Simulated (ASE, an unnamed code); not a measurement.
**What do other settings change for twisted Ti2CO2 MXene bilayer, 21.79° (70 atoms)?**

The cell holds 70 atoms: 14 C, 28 Ti and 28 O. Its edges and angles: a = 8.017 Å, b = 8.017 Å, c = 25.740 Å, α = 90.0°, β = 90.0°, γ = 120.0°. It derives from Ti2CO2 (Ti2CO2 MXene). Ti2CO2 MXene (a = 3.03 Å) under Ti2CO2 MXene (a = 3.03 Å), bilayer, commensurate cell of 7 unit cells a layer, twist 21.79 deg; facing planes 2.86 Å apart; 14 Å of vacuum; layers as built, displaced by a Gaussian of 0.01 Å. Regions: layer 1, 35 atoms (7 C, 14 Ti and 14 O); layer 2, 35 atoms (7 C, 14 Ti and 14 O). Vacuum lies along c.

Geometry: as built.

Reference run: Kohn-Sham DFT, PBE+D4, PAW (set soft_2), plane waves (unnamed code), cutoff 420 eV, k-mesh 2×2×1, fermi-dirac smearing of 0.025 eV.

| Property | Result |
| --- | --- |
| r.m.s. force component | 0.1871 eV/Å |
| gap (highest filled to lowest empty level) | 0.2627 eV |
| SCF cycles | 13 |
| time | 1.9 min on 4 threads of Arm Neoverse V2, shared host |

Q: Estimate how much each variant changes the results, and its time and memory.
- isolated slab (cell lengthened by the program)
- cutoff 350 eV
- accuracy high
- Γ point alone

Differences are against the plane-wave reference (Kohn-Sham DFT, PBE+D4, PAW (set soft_2), plane waves), whose r.m.s. force component is 0.187 eV/Å. Energies are set beside the reference only for runs with its functional, potentials and electron count. Times are for 4 threads of Arm Neoverse V2, shared host. The reference's time includes ELF and grids, which some other runs skip.

```
                                           run  Δ force, r.m.s. (meV/Å)  share of r.m.s. force (%)  Δ energy (meV/atom)  Δ gap (eV)  cycles     time  host memory (GiB)
                                     reference                        -                          -                    -           -      13  1.9 min                5.2
isolated slab (cell lengthened by the program)                    0.919                      0.491                0.239      0.0056      13  3.9 min                6.0
                                 cutoff 350 eV                     4.65                       2.49                 44.2      1.0e-4      13     86 s                6.6
                                 accuracy high                     0.02                     0.0109                    0     -1.0e-4      12    2 min                6.0
                                 Γ point alone                      140                       75.0                 17.4       0.248      13     25 s                1.7
```

Among numerical settings the force difference runs from 0.02 meV/Å (accuracy high) to 140 meV/Å (Γ point alone). The main run has no spin polarisation, so moments on Ti can't form in it, and no Hubbard term.

[Logs are printed without paths, hosts, clocks, repeated set-up lines and the standing remarks that a program may print on its own settings, such as how far it seeks lower states.]

[Hosts, paths, dates, database ids (printed as entryN), source tags and the programs' standing remarks are cut or masked in the printed files.]
